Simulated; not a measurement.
# A single-molecule junction: bis(pyridyl)ethene, between Au (111) faces with adatoms

Where do the molecule's levels lie against the Fermi level, and what passes?

Program: an electronic-structure code. Level of theory: DFT PBE, plane waves, PAW; relaxation of a junction, electrodes held but for their tips, in the first sound run; inputs show where later runs differ. Results are calculated unless marked as measured.

## Step 1: Set-up

The cell holds 71 atoms: 47 Au, 2 N, 12 C and 10 H. Its edges and angles: a = 8.825 Å, b = 8.825 Å, c = 27.973 Å, α = 90.0°, β = 90.0°, γ = 60.0°. Electrodes: Au (111) 3x3 face with an adatom; the apex atoms were set 13.898 Å apart; the free molecule is C(=C\c1ccncc1)/c1ccncc1. Regions: lower lead, 28 atoms (28 Au); bridge, 24 atoms (2 N, 12 C and 10 H); upper lead, 19 atoms (19 Au). The structure is stacked along c, and the current runs across the ab planes.

## Step 2: Relaxing the junction

The bridge and the electrodes' tips relax, while 45 atoms stay at the lead's spacing, so that the ends still repeat as a lead.

File input.yaml:

```yaml
crystal:
  lattice:
    - [8.8246926292, 0.0, 0.0]
    - [4.4123463146, 7.6424079975, 0.0]
    - [0.0, 0.0, 27.9726218152]
  atoms:
    - { symbol: Au, position: [0.833333333, 0.833333333, 0.0] }
    - { symbol: Au, position: [0.833333333, 0.166666667, 0.0] }
    - { symbol: Au, position: [0.833333333, 0.5, 0.0] }
    - { symbol: Au, position: [0.166666667, 0.833333333, 0.0] }
    - { symbol: Au, position: [0.166666667, 0.166666667, 0.0] }
    - { symbol: Au, position: [0.166666667, 0.5, 0.0] }
    - { symbol: Au, position: [0.5, 0.833333333, 0.0] }
    - { symbol: Au, position: [0.5, 0.166666667, 0.0] }
    - { symbol: Au, position: [0.5, 0.5, 0.0] }
    - { symbol: Au, position: [0.944444444, 0.944444444, 0.085861709] }
    - { symbol: Au, position: [0.944444444, 0.277777778, 0.085861709] }
    - { symbol: Au, position: [0.944444444, 0.611111111, 0.085861709] }
    - { symbol: Au, position: [0.277777778, 0.944444444, 0.085861709] }
    - { symbol: Au, position: [0.277777778, 0.277777778, 0.085861709] }
    - { symbol: Au, position: [0.277777778, 0.611111111, 0.085861709] }
    - { symbol: Au, position: [0.611111111, 0.944444444, 0.085861709] }
    - { symbol: Au, position: [0.611111111, 0.277777778, 0.085861709] }
    - { symbol: Au, position: [0.611111111, 0.611111111, 0.085861709] }
    - { symbol: Au, position: [0.055555556, 0.055555556, 0.171723418] }
    - { symbol: Au, position: [0.055555556, 0.388888889, 0.171723418] }
    - { symbol: Au, position: [0.055555556, 0.722222222, 0.171723418] }
    - { symbol: Au, position: [0.388888889, 0.055555556, 0.171723418] }
    - { symbol: Au, position: [0.388888889, 0.388888889, 0.171723418] }
    - { symbol: Au, position: [0.388888889, 0.722222222, 0.171723418] }
    - { symbol: Au, position: [0.722222222, 0.055555556, 0.171723418] }
    - { symbol: Au, position: [0.722222222, 0.388888889, 0.171723418] }
    - { symbol: Au, position: [0.722222222, 0.722222222, 0.171723418] }
    - { symbol: Au, position: [0.5, 0.5, 0.251574808] }
    - { symbol: "N", position: [0.483656301, 0.499999186, 0.330587742] }
    - { symbol: C, position: [0.348921338, 0.49999164, 0.353248643] }
    - { symbol: C, position: [0.333213446, 0.499991784, 0.402581301] }
    - { symbol: C, position: [0.463290608, 0.499999936, 0.431186178] }
    - { symbol: C, position: [0.60379691, 0.50000718, 0.408196295] }
    - { symbol: C, position: [0.607982375, 0.500006215, 0.358596195] }
    - { symbol: C, position: [0.444073708, 0.499999219, 0.483678373] }
    - { symbol: C, position: [0.555919617, 0.500000664, 0.516321553] }
    - { symbol: C, position: [0.53670312, 0.500001481, 0.568813757] }
    - { symbol: C, position: [0.666789034, 0.499993991, 0.597418225] }
    - { symbol: C, position: [0.651082443, 0.49999474, 0.646750926] }
    - { symbol: "N", position: [0.516340491, 0.500002507, 0.66941221] }
    - { symbol: C, position: [0.392005298, 0.500011886, 0.64140413] }
    - { symbol: C, position: [0.39618865, 0.500012004, 0.591804016] }
    - { symbol: H, position: [0.250224098, 0.499985564, 0.330042969] }
    - { symbol: H, position: [0.220387126, 0.499985432, 0.417991376] }
    - { symbol: H, position: [0.709974172, 0.500013598, 0.427590262] }
    - { symbol: H, position: [0.715316348, 0.500011569, 0.339572085] }
    - { symbol: H, position: [0.326630608, 0.499996751, 0.495310479] }
    - { symbol: H, position: [0.673362521, 0.500003387, 0.504689382] }
    - { symbol: H, position: [0.779621355, 0.499987026, 0.582007656] }
    - { symbol: H, position: [0.749786397, 0.499988573, 0.669956361] }
    - { symbol: H, position: [0.284666511, 0.500017474, 0.660428596] }
    - { symbol: H, position: [0.290004578, 0.500018319, 0.572410279] }
    - { symbol: Au, position: [0.5, 0.5, 0.748425192] }
    - { symbol: Au, position: [0.277777778, 0.277777778, 0.828276582] }
    - { symbol: Au, position: [0.277777778, 0.611111111, 0.828276582] }
    - { symbol: Au, position: [0.277777778, 0.944444444, 0.828276582] }
    - { symbol: Au, position: [0.611111111, 0.277777778, 0.828276582] }
    - { symbol: Au, position: [0.611111111, 0.611111111, 0.828276582] }
    - { symbol: Au, position: [0.611111111, 0.944444444, 0.828276582] }
    - { symbol: Au, position: [0.944444444, 0.277777778, 0.828276582] }
    - { symbol: Au, position: [0.944444444, 0.611111111, 0.828276582] }
    - { symbol: Au, position: [0.944444444, 0.944444444, 0.828276582] }
    - { symbol: Au, position: [0.388888889, 0.388888889, 0.914138291] }
    - { symbol: Au, position: [0.388888889, 0.722222222, 0.914138291] }
    - { symbol: Au, position: [0.388888889, 0.055555556, 0.914138291] }
    - { symbol: Au, position: [0.722222222, 0.388888889, 0.914138291] }
    - { symbol: Au, position: [0.722222222, 0.722222222, 0.914138291] }
    - { symbol: Au, position: [0.722222222, 0.055555556, 0.914138291] }
    - { symbol: Au, position: [0.055555556, 0.388888889, 0.914138291] }
    - { symbol: Au, position: [0.055555556, 0.722222222, 0.914138291] }
    - { symbol: Au, position: [0.055555556, 0.055555556, 0.914138291] }
kpoints:
  mp_grid: { grid: [2, 2, 1] }
scf:
  occupations: { method: fermi_dirac, width: 0.1 }
hamiltonian:
  xc: pbe
relax:
  constraints:
    - { sites: [0, 1, 2, 3, 4, 5, 6, 7, 8, 9, 10, 11, 12, 13, 14, 15, 16, 17, 18, 19, 20, 21, 22, 23, 24, 25, 26, 53, 54, 55, 56, 57, 58, 59, 60, 61, 62, 63, 64, 65, 66, 67, 68, 69, 70] }
  f_tol: 0.05
  max_steps: 35
```

Launch:

```
$ dft run input.yaml --threads 8 --pin off --max-ram 16384MiB --backend cpu --events-out ev --progress --plain --runs-dir out
```

Numbers of over 12 decimals in the logs are rounded to 6 here.

The program printed:

```text
Warning: at least one further symmetry operation maps every atom of the structure, as the run holds it, onto an atom to within 3.69e-5 (fractional), and is not used: no operation is sought that the atoms, as the run holds them, miss by more than 2.00e-5, twice crystal.symmetry.tolerance (1.0e-5). The run uses 1 unitary operations. The run imposes no operation that its atoms and lattice do not hold. Figures that only  [...]
Engine: dft, aarch64-unknown-linux-gnu
Pseudopotentials: kind: paw
Pseudopotential: Au, paw, valence charge 19, recommended cutoff 420 eV (normal), Au.paw
Pseudopotential: N, paw, valence charge 5, recommended cutoff 420 eV (normal), N.paw
Pseudopotential: C, paw, valence charge 4, recommended cutoff 420 eV (normal), C.paw
Pseudopotential: H, paw, valence charge 1, recommended cutoff 420 eV (normal), H.paw
Functional definition: PBE
  parameter kappa = 0.804
  parameter beta = 0.066725
  exchange = pbe_x(kappa = kappa, mu = beta*pi^2/3)
  correlation = pbe_c(beta = beta)
Crystal: 71 atoms, lattice volume = 1886.527 Å³
Basis set: ecut = 420 eV, 36879 PW (Γ), exchange–correlation on 120×120×384 points (8 copies of the dense FFT grid, shifted against one another)
Bands: 577, of which v1, the nominal top of the filled ones, is band 481 counted from 1 (480 counted from 0)
Symmetry: 1 space group operations
Space group: P1 (ITA 1), of the structure as read, at distance tolerance 1.2e-4 Å
k-points: 4
Non-local potential: Au, projectors of the file, l = 0: 3, l = 1: 2, l = 2: 2, l = 3: 1
Non-local potential: N, projectors of the file, l = 0: 2, l = 1: 2, l = 2: 1
Non-local potential: C, projectors of the file, l = 0: 2, l = 1: 2, l = 2: 1
Non-local potential: H, projectors of the file, l = 0: 2, l = 1: 1
PAW form: soft (Blöchl's): semilocal exchange-correlation on the pseudo side does not see the compensation charge
PAW one-centre angular grid: Au, 590 points (default); XC on 64 Gauss nodes
PAW one-centre angular grid: N, 110 points (default); XC on 64 Gauss nodes
PAW one-centre angular grid: C, 110 points (default); XC on 64 Gauss nodes
PAW one-centre angular grid: H, 110 points (default); XC on 64 Gauss nodes
Initial density: superposition of atomic densities (neutral atoms: chi_scale 0, normalization atom), corrected by the library's trained network
Initial wavefunctions: pseudopotential atomic-orbital guess
Functional: x = pbe(κ = 0.804, μ = 0.219515), c = pbe(β = 0.066725)
SCF iter   1: F=—  HF=-621948.330725 eV  |F-HF|=—  |Δ(HF+E_count)|=         —  Δρ=3.81e-3  dr2=1.89e0  ethr=1.77e-3  ⟨swp⟩=6.2  Hψ=8477  notcnv=0  defer=176
preconditioner: auto → LDOS  [metal: Δε(μ)=0.026 eV  Ē_g=8.901 eV  σ=0.100 eV  W_gap=0.06  n_scr=458 (ndim 8)  ℏωp=20.7 eV  f_vac=0.430  D(μ)=33.90/eV (n_scr^D=202)  β→1.0]
SCF iter   2: F=—  HF=-621950.987722 eV  |F-HF|=—  |Δ(HF+E_count)|=    2.66e0  Δρ=1.11e-2  dr2=3.01e1  ethr=1.97e-4  ⟨swp⟩=2.5  Hψ=4217  notcnv=0  defer=264  recentre
SCF iter   3: F=—  HF=-621948.145229 eV  |F-HF|=—  |Δ(HF+E_count)|=    2.84e0  Δρ=2.45e-3  dr2=1.02e0  ethr=1.97e-4  ⟨swp⟩=2.8  Hψ=3994  notcnv=0  defer=221
SCF iter   4: F=—  HF=-621947.958678 eV  |F-HF|=—  |Δ(HF+E_count)|=   1.87e-1  Δρ=1.06e-3  dr2=1.12e-1  ethr=1.06e-4  ⟨swp⟩=2.0  Hψ=2701  notcnv=0  defer=241
SCF iter   5: F=—  HF=-621947.952188 eV  |F-HF|=—  |Δ(HF+E_count)|=   6.49e-3  Δρ=5.82e-4  dr2=8.37e-2  ethr=1.17e-5  ⟨swp⟩=2.0  Hψ=3291  notcnv=0  defer=241
SCF iter   6: F=—  HF=-621947.951538 eV  |F-HF|=—  |Δ(HF+E_count)|=   6.50e-4  Δρ=4.78e-4  dr2=4.05e-2  ethr=8.70e-6  ⟨swp⟩=1.0  Hψ=2041  notcnv=0  defer=241
SCF iter   7: F=—  HF=-621947.952487 eV  |F-HF|=—  |Δ(HF+E_count)|=   9.49e-4  Δρ=1.70e-4  dr2=1.46e-3  ethr=4.22e-6  ⟨swp⟩=2.0  Hψ=2573  notcnv=0  defer=240
SCF iter   8: F=—  HF=-621947.952441 eV  |F-HF|=—  |Δ(HF+E_count)|=   4.66e-5  Δρ=1.23e-4  dr2=2.92e-3  ethr=1.52e-7  ⟨swp⟩=2.0  Hψ=3843  notcnv=0  defer=236
SCF iter   9: F=—  HF=-621947.952323 eV  |F-HF|=—  |Δ(HF+E_count)|=   1.18e-4  Δρ=6.34e-5  dr2=4.75e-4  ethr=1.52e-7  ⟨swp⟩=1.2  Hψ=2048  notcnv=0  defer=236
SCF iter  10: F=-621947.952286 eV  HF=-621947.952293 eV  |F-HF|=6.88e-6  |Δ(HF+E_count)|=   3.05e-5  Δρ=1.78e-5  dr2=9.88e-6  ethr=6.50e-9  ⟨swp⟩=2.0  Hψ=6683  notcnv=0
SCF 1 converged in 10 iterations: F = -621947.952286 eV  dr2 = 9.88e-6
  greatest PAW one-centre occupation: 1.000 electrons in one spin orbital (limit 2), on the Au atom at site 25 (counted from 0), in its partial waves of l = 0
relax step   1: F+E_penalty+E_count = -621947.95228565 eV  Δ(F+E_penalty+E_count) = +0.000e0 eV  max|allowed force component| = 1.792e0 eV/Å  Δτ_max = 0.0000 Å  (10 SCF iters, dr2 threshold 6.25e-5 eV, accepted)
Initial density: handed on by an earlier stage of this run
Initial wavefunctions: those handed on with the density
iter 1 solved again at ethr=1.47e-5 eV; its pass at ethr=3.10e-3 eV (dr2=1.42e-1 eV) is discarded
SCF iter   1: F=—  HF=-621948.044516 eV  |F-HF|=—  |Δ(HF+E_count)|=         —  Δρ=2.82e-3  dr2=1.46e-1  ethr=1.47e-5  ⟨swp⟩=2.0  Hψ=6983  notcnv=0  defer=261
preconditioner: auto → LDOS  [metal: Δε(μ)=0.018 eV  Ē_g=8.749 eV  σ=0.100 eV  W_gap=0.04  n_scr=458 (ndim 8)  ℏωp=20.7 eV  f_vac=0.430  D(μ)=34.21/eV (n_scr^D=202)  β→1.0]
SCF iter   2: F=—  HF=-621948.030654 eV  |F-HF|=—  |Δ(HF+E_count)|=   1.39e-2  Δρ=6.68e-4  dr2=1.42e-2  ethr=1.47e-5  ⟨swp⟩=3.0  Hψ=3613  notcnv=0  defer=261
SCF iter   3: F=—  HF=-621948.031687 eV  |F-HF|=—  |Δ(HF+E_count)|=   1.03e-3  Δρ=3.04e-4  dr2=2.51e-3  ethr=1.48e-6  ⟨swp⟩=3.0  Hψ=3862  notcnv=0  defer=261
SCF iter   4: F=—  HF=-621948.031044 eV  |F-HF|=—  |Δ(HF+E_count)|=   6.43e-4  Δρ=4.64e-5  dr2=5.84e-5  ethr=2.61e-7  ⟨swp⟩=3.0  Hψ=3361  notcnv=0  defer=261
SCF iter   5: F=-621948.031042 eV  HF=-621948.031043 eV  |F-HF|=8.96e-7  |Δ(HF+E_count)|=   1.06e-6  Δρ=1.29e-5  dr2=3.37e-6  ethr=6.08e-9  ⟨swp⟩=4.0  Hψ=6442  notcnv=0
SCF 2 converged in 5 iterations: F = -621948.031042 eV  dr2 = 3.37e-6
relax step   2: F+E_penalty+E_count = -621948.03104206 eV  Δ(F+E_penalty+E_count) = -7.876e-2 eV  max|allowed force component| = 9.782e-1 eV/Å  Δτ_max = 0.0359 Å  (5 SCF iters, dr2 threshold 1.00e-4 eV, accepted)
SCF iter   1: F=—  HF=-621948.070953 eV  |F-HF|=—  |Δ(HF+E_count)|=         —  Δρ=1.91e-3  dr2=3.49e-1  ethr=3.93e-5  ⟨swp⟩=3.8  Hψ=4392  notcnv=0  defer=261
preconditioner: auto → LDOS  [metal: Δε(μ)=0.080 eV  Ē_g=8.758 eV  σ=0.100 eV  W_gap=0.19  n_scr=458 (ndim 8)  ℏωp=20.7 eV  f_vac=0.430  D(μ)=34.73/eV (n_scr^D=214)  β→1.0]
[...]
Σ components = -621948.058167   (vs F -621948.058167, Δ=0.00e0)
--- Forces (eV/Å), atoms counted from 1 ---
  atom   1  Au    -0.00032963    -0.00182712    -0.03659271
  atom   2  Au     0.00556313    -0.00925591     0.00066669
  atom   3  Au     0.01276721    -0.00077821    -0.00106024
  atom   4  Au    -0.00556304     0.00925577    -0.00066730
  atom   5  Au     0.00032935     0.00182724     0.03659218
  atom   6  Au    -0.01276686     0.00077822     0.00105976
  atom   7  Au     0.00531855     0.01045313    -0.00136574
  atom   8  Au    -0.00531838    -0.01045309     0.00136545
  atom   9  Au    -0.00000032     0.00000007    -0.00000020
  atom  10  Au    -0.01349131    -0.00712074    -0.22981116
  atom  11  Au    -0.08922261     0.04999463    -0.15882067
  atom  12  Au    -0.00325512     0.01961234    -0.23293783
  atom  13  Au    -0.00121446    -0.10492732    -0.15532219
  atom  14  Au     0.08601794     0.04899320    -0.16504728
  atom  15  Au    -0.00207481     0.00362537    -0.33820860
  atom  16  Au     0.01456408    -0.01102056    -0.22881710
  atom  17  Au     0.00059476    -0.00436924    -0.33755813
  atom  18  Au     0.00507278     0.00402034    -0.34649260
  atom  19  Au     0.00045988     0.00357986     0.11877587
  atom  20  Au     0.00497117    -0.00093779     0.13050041
  atom  21  Au    -0.07754722     0.04055639     0.16209994
  atom  22  Au     0.00005420     0.00843003     0.12318002
  atom  23  Au    -0.13238214    -0.08881526     0.28117982
  atom  24  Au     0.00893043     0.15747572     0.28385033
  atom  25  Au    -0.00043326    -0.08536486     0.15620789
  atom  26  Au     0.11971538    -0.07365017     0.30114918
  atom  27  Au     0.07562722     0.04069872     0.16386772
  atom  28  Au    -0.00027620    -0.00073133     0.01537739
  atom  29  N     -0.00199446     0.00069404    -0.04457325
  atom  30  C      0.00285300    -0.00123161     0.02228772
  atom  31  C     -0.01138602     0.00018584    -0.00113584
  atom  32  C      0.01251121    -0.00014876    -0.00026544
  atom  33  C      0.00412469     0.00089894     0.00271862
  atom  34  C     -0.00178238    -0.00154593     0.02424795
  atom  35  C      0.01929006     0.00039126     0.00052981
  atom  36  C     -0.01929052    -0.00052740    -0.00053674
  atom  37  C     -0.01250677     0.00015336     0.00026685
  atom  38  C      0.01138722    -0.00017650     0.00113576
  atom  39  C     -0.00285541     0.00120220    -0.02228545
  atom  40  N      0.00199863    -0.00071809     0.04457230
[...]
atom  60  Au     0.07754711    -0.04055677    -0.16210099
  atom  61  Au    -0.00496971     0.00093767    -0.13050028
  atom  62  Au    -0.00045961    -0.00358039    -0.11877675
  atom  63  Au    -0.00507262    -0.00402043     0.34649184
  atom  64  Au    -0.00059462     0.00436916     0.33755806
  atom  65  Au    -0.01456402     0.01102059     0.22881694
  atom  66  Au     0.00207517    -0.00362536     0.33820963
  atom  67  Au    -0.08601843    -0.04899363     0.16504626
  atom  68  Au     0.00121444     0.10492749     0.15532201
  atom  69  Au     0.00325480    -0.01961245     0.23293785
  atom  70  Au     0.08922226    -0.04999438     0.15882152
  atom  71  Au     0.01349128     0.00712093     0.22981131
  max |Σ_I F_I| component: 3.09e-6 eV/Å
--- Relaxed structure (4 steps of the walk, 4 accepted, 0 SCFs on fresh bases) ---
  F+E_penalty+E_count = -621948.05816729 eV   max|allowed force component| = 4.457e-2 eV/Å
  atoms:
    - { symbol: Au, position: [0.833333333, 0.833333, 0.0] }
    - { symbol: Au, position: [0.833333, 0.166667, 0.0] }
    - { symbol: Au, position: [0.833333, 0.500000, 0.0] }
    - { symbol: Au, position: [0.166667, 0.833333, 0.0] }
    - { symbol: Au, position: [0.166667, 0.166667, 0.0] }
    - { symbol: Au, position: [0.166667, 0.500000, 0.0] }
    - { symbol: Au, position: [0.500000, 0.833333, 0.0] }
    - { symbol: Au, position: [0.500000, 0.166667, 0.0] }
    - { symbol: Au, position: [0.500000, 0.500000, 0.0] }
    - { symbol: Au, position: [0.944444444, 0.944444, 0.085861709] }
    - { symbol: Au, position: [0.944444, 0.277777778, 0.085861709] }
    - { symbol: Au, position: [0.944444, 0.611111111, 0.085861709] }
    - { symbol: Au, position: [0.277778, 0.944444, 0.085861709] }
    - { symbol: Au, position: [0.277778, 0.277777778, 0.085861709] }
    - { symbol: Au, position: [0.277778, 0.611111111, 0.085861709] }
    - { symbol: Au, position: [0.611111, 0.944444, 0.085861709] }
    - { symbol: Au, position: [0.611111, 0.277777778, 0.085861709] }
    - { symbol: Au, position: [0.611111111, 0.611111111, 0.085861709] }
    - { symbol: Au, position: [0.055555556, 0.055556, 0.171723418] }
    - { symbol: Au, position: [0.055556, 0.388889, 0.171723418] }
    - { symbol: Au, position: [0.055556, 0.722222222, 0.171723418] }
    - { symbol: Au, position: [0.388889, 0.055556, 0.171723418] }
    - { symbol: Au, position: [0.388889, 0.388889, 0.171723418] }
    - { symbol: Au, position: [0.388889, 0.722222222, 0.171723418] }
    - { symbol: Au, position: [0.722222222, 0.055556, 0.171723418] }
    - { symbol: Au, position: [0.722222, 0.388889, 0.171723418] }
    - { symbol: Au, position: [0.722222, 0.722222222, 0.171723418] }
    - { symbol: Au, position: [0.500202, 0.503081, 0.250939] }
    - { symbol: N, position: [0.487356, 0.500376, 0.329517] }
    - { symbol: C, position: [0.351132, 0.500114, 0.351794] }
    - { symbol: C, position: [0.335986, 0.499961, 0.401077] }
    - { symbol: C, position: [0.464281, 0.500064, 0.431467] }
    - { symbol: C, position: [0.605589, 0.500221, 0.407374] }
    - { symbol: C, position: [0.611950, 0.500410, 0.357898] }
    - { symbol: C, position: [0.444486, 0.499972, 0.482890] }
    - { symbol: C, position: [0.555511, 0.500031, 0.517110] }
    - { symbol: C, position: [0.535717, 0.499939, 0.568533] }
    - { symbol: C, position: [0.664020, 0.500026, 0.598923] }
    - { symbol: C, position: [0.648875, 0.499873, 0.648206] }
    - { symbol: N, position: [0.512644, 0.499624, 0.670483] }
    - { symbol: C, position: [0.388042, 0.499604, 0.642102] }
    - { symbol: C, position: [0.394402, 0.499795, 0.592626] }
    - { symbol: H, position: [0.252167, 0.499994, 0.328511] }
    - { symbol: H, position: [0.222407, 0.499775, 0.416406] }
    - { symbol: H, position: [0.711935, 0.500222, 0.427163] }
    - { symbol: H, position: [0.720466, 0.500514, 0.339321] }
    - { symbol: H, position: [0.326147, 0.499849, 0.494463] }
    - { symbol: H, position: [0.673854, 0.500147, 0.505537] }
    - { symbol: H, position: [0.777605, 0.500200, 0.583594] }
    - { symbol: H, position: [0.747845, 0.499981, 0.671489] }
    - { symbol: H, position: [0.279519, 0.499514, 0.660679] }
    - { symbol: H, position: [0.288049, 0.499808, 0.572837] }
    - { symbol: Au, position: [0.499799, 0.496919, 0.749061] }
    - { symbol: Au, position: [0.277778, 0.277777778, 0.828276582] }
    - { symbol: Au, position: [0.277778, 0.611111111, 0.828276582] }
    - { symbol: Au, position: [0.277778, 0.944444, 0.828276582] }
    - { symbol: Au, position: [0.611111, 0.277777778, 0.828276582] }
    - { symbol: Au, position: [0.611111111, 0.611111111, 0.828276582] }
    - { symbol: Au, position: [0.611111, 0.944444, 0.828276582] }
    - { symbol: Au, position: [0.944444, 0.277777778, 0.828276582] }
    - { symbol: Au, position: [0.944444, 0.611111111, 0.828276582] }
    - { symbol: Au, position: [0.944444444, 0.944444, 0.828276582] }
    - { symbol: Au, position: [0.388889, 0.388889, 0.914138291] }
    - { symbol: Au, position: [0.388889, 0.722222222, 0.914138291] }
    - { symbol: Au, position: [0.388889, 0.055556, 0.914138291] }
    - { symbol: Au, position: [0.722222, 0.388889, 0.914138291] }
    - { symbol: Au, position: [0.722222, 0.722222222, 0.914138291] }
    - { symbol: Au, position: [0.722222222, 0.055556, 0.914138291] }
    - { symbol: Au, position: [0.055556, 0.388889, 0.914138291] }
    - { symbol: Au, position: [0.055556, 0.722222222, 0.914138291] }
    - { symbol: Au, position: [0.055555556, 0.055556, 0.914138291] }
[key lines of the parts left out:]
SCF converged after 6 iterations
Free energy (F): -621948.058167 eV
Fermi energy:    7.250441 eV
```

The job ended after 4.1 min (8 threads of Arm Neoverse V1, shared host; peak memory 12 GiB; 32 min of CPU time).

This run has no spin polarisation although its electron count is odd.

The steps of the relaxation:

```tsv
step	energy less that of the first step (eV)	largest force component (eV/Å)
1	0.0000	1.7919
2	-0.0788	0.9782
3	-0.1048	0.1210
4	-0.1059	0.0446
```

The atoms that moved most (Å):

```tsv
atom	dx	dy	dz	length
C31	0.024	0.000	-0.042	0.049
C38	-0.024	0.000	0.042	0.049
H46	0.048	0.004	-0.007	0.048
H51	-0.048	-0.004	0.007	0.048
H49	-0.017	0.002	0.044	0.047
H44	0.017	-0.002	-0.044	0.047
H50	-0.017	0.000	0.043	0.046
H43	0.017	0.000	-0.043	0.046
```

This step gave:

```
energy at zero smearing : -621947.5280 eV
```

The largest force component on a free atom ends at 0.045 eV/Å, under the limit of 0.05. The apex atoms end 13.93 Å apart, and their nearest bridge atoms lie at 2.20 Å (Au–N) and 2.20 Å (Au–N).

(Part 1 of 3 ends here.)

[Logs are printed without paths, hosts, clocks, repeated set-up lines and the standing remarks that a program may print on its own settings, such as how far it seeks lower states.]

[Hosts, paths, dates, database ids (printed as entryN), source tags and the programs' standing remarks are cut or masked in the printed files.]
